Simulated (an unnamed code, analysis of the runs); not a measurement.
# Scatterers in a linear Pb chain, part 4 of 4

Which defect blocks the current most, and in which spin?

unnamed code; DFT PBE, plane waves, PAW; relaxation of a chain's period (the session's first sound run).

So far, absolute moment (μB): step 4 (relaxation of the scattering region, spin collinear) 6.13.

### 7. Transmission between the leads (continued)

Level of this step: DFT PBE, plane waves, PAW; transmission of a junction in a chain (unnamed code).

Projected DOS an atom over height of the atomic layer and energy from the Fermi level. Layers: Pb Pb Pb Pb Pb Cu Pb Cu Pb Pb Pb Pb (hydrogen named only where alone); broadened by a Gaussian of 0.15 eV, since few k-points sample the long cell.

Ten even steps from '_' (0.0 states/eV) to '@' (14.9 states/eV), each cell a mean:
```
________________________
________________________
________..______________
____..__..______..__..__
________..__::__..______
__..____..__==__..____..
..____....__::__....____
..........______........
........__________......
________________________
________________________
________________________
__________==__==________
__________@@__@@________
__________%%__%%________
__________::__::________
________________________
________________________
________________________
________________________
________________________
________________________
```
Columns: height of the atomic layer (Å) from 0 to 31.6 (not evenly spaced); rows upwards: energy from the Fermi level (eV) from -3.98 to 1.47.

By hand: the program gives 2.3817 × 10^14 S/m² over the cell's cross-section of 56.25 Å² = 5.625 × 10^-19 m², so one cell conducts 1.340 × 10^-4 S. Divided by G0 = 2e²/h = 7.748 × 10^-5 S this is 1.73 G0, a resistance of 7.46 kΩ.

The conductance is 1.73 G₀, with 3 channels a spin open in the lead. The lead's Hamiltonian steps by 68.4 meV, which the program calls too much for a lead. The largest term of the program's error estimate is 56 %.

### 8. Landauer integrals

This step: Landauer integrals over the computed T(E), interpolated linearly between its energies (analysis of the runs above).

Conductance and thermopower are moments of T(E) over the thermal window; sliding the window along E stands for a gate that leaves T(E) rigid.

Numbers from this step:

```
conductance at 300 K, interpolated from T(E) : 1.732 G₀
thermopower at 300 K                         : -28.99 μV/K
Lorenz number over L0                        : 0.9952
```

T(E) held rigid; rough near sharp steps of T(E). Table of conductance at 300 K by shift of the leads' level:

shift of the leads' level (eV), conductance at 300 K (G₀) and a bar from the least value:
```
    -1.65       0.78 #
    -1.55       0.73 
    -1.40       0.75 
    -1.30       0.77 #
    -1.20       0.79 #
    -1.10       0.81 #
    -0.95       0.81 #
    -0.85       0.81 #
    -0.75       0.81 #
    -0.65       0.81 #
    -0.50       0.80 #
    -0.40       0.80 #
    -0.30       0.82 #
    -0.15       1.03 #####
    -0.05       1.42 ############
     0.05       2.10 #######################
     0.15       2.50 ##############################
     0.30       1.57 ##############
     0.40       1.14 #######
     0.50       0.96 ####
     0.65       0.85 ##
     0.75       0.81 #
     0.85       0.80 #
     0.95       0.80 #
     1.10       0.80 #
     1.20       0.81 #
     1.30       0.83 ##
     1.40       0.85 ##
     1.55       0.87 ##
     1.65       0.90 ###
```

T(E) held rigid; rough near sharp steps of T(E). Thermopower at 300 K against shift of the leads' level:

```
shift of the leads' level (eV)  thermopower at 300 K (μV/K)
                          -1.6                         4.11
                          -1.4                        -2.26
                          -1.2                        -1.40
                          -1.0                       -0.435
                          -0.8                        0.276
                          -0.6                        0.580
                          -0.4                       -0.795
                          -0.2                        -13.3
                           0.0                        -29.0
                           0.2                         19.0
                           0.4                         18.1
                           0.6                         5.14
                           0.8                         1.32
                           1.0                       -0.295
                           1.2                        -1.14
                           1.4                        -1.57
                           1.6                        -1.71
```

The two levels move by half the bias each and T(E) is held rigid. Current from the zero-bias T(E) against bias:

```
bias (V)  current from the zero-bias T(E) (μA)
   0.000                                     0
   0.100                                  13.5
   0.200                                  27.3
   0.300                                  41.2
   0.400                                  54.3
   0.500                                  65.9
   0.600                                  75.9
   0.700                                  84.6
   0.800                                  92.4
   0.900                                  99.7
   1.000                                   107
   1.100                                   113
   1.200                                   120
   1.300                                   126
   1.400                                   133
   1.500                                   139
   1.600                                   145
   1.700                                   152
   1.800                                   158
   1.900                                   164
   2.000                                   170
```

By hand, Mott's formula: S = −(π²k²T/3e) d ln T/dE, and π²k²T/3e = 7.33 μV/K × eV at 300 K. The computed T is 1.25 at -0.075 eV and 2.26 at +0.065 eV, so d ln T/dE ≈ 4.21 per eV and S ≈ -30.9 μV/K, against -29.0 from the integrals.

The thermopower is -29.0 μV/K. The Lorenz ratio is 1.00, where the Wiedemann-Franz law gives 1. Moving the level by up to 0.1 eV either way gives -29 to -12 μV/K.

### 9. Outcome

| Item | Value |
| --- | --- |
| conductance of the perfect wire | 3.00 G₀ |
| conductance, two Pb replaced by Cu, 2 periods apart | 1.73 G₀ (one error term of 56 %, so a rough value at best) |
| thermopower, two Pb replaced by Cu, 2 periods apart | -29.0 μV/K (rough, as the conductance is) |

**Reading.** Summed over the computed window, 39 % of the lead's open channels pass the defect; the conductance at 300 K is 1.73 G₀. With two Pb replaced by Cu, 2 periods apart, 58 % of the conductance of that run's own lead (3.00 G₀) is left. The transmission with one Pb replaced by Ti was not obtained (refused). Transport is coherent and elastic here: the atoms are frozen, so scattering by vibrations plays no part. The free region is short: held atoms still bear up to 0.6 eV/Å after a relaxation, and in that cell it isn't centred on the defect. Spin-orbit coupling is left out, which matters for the bands of heavy atoms. No search over magnetic orders was made; another may lie lower. In 1 run the program finds the step of the lead's Hamiltonian too large, so longer leads may change the transmission. One term of the program's error estimate for a conductance, of a junction or of the perfect wire, reaches 56 % in this session. The lead's cell of one atom keeps the chain straight and evenly spaced; a zigzag or dimerised form may lie lower.

Run time: 74 s on 4 threads of Arm Neoverse V1, shared host (unnamed code, SCF, transmission and DOS, PBE, CuPb5, 12 atoms, k-mesh 1×1×4, cutoff 420 eV).

[Logs are printed without paths, hosts, clocks, repeated set-up lines and the standing remarks that a program may print on its own settings, such as how far it seeks lower states.]

[Hosts, paths, dates, database ids (printed as entryN), source tags and the programs' standing remarks are cut or masked in the printed files.]
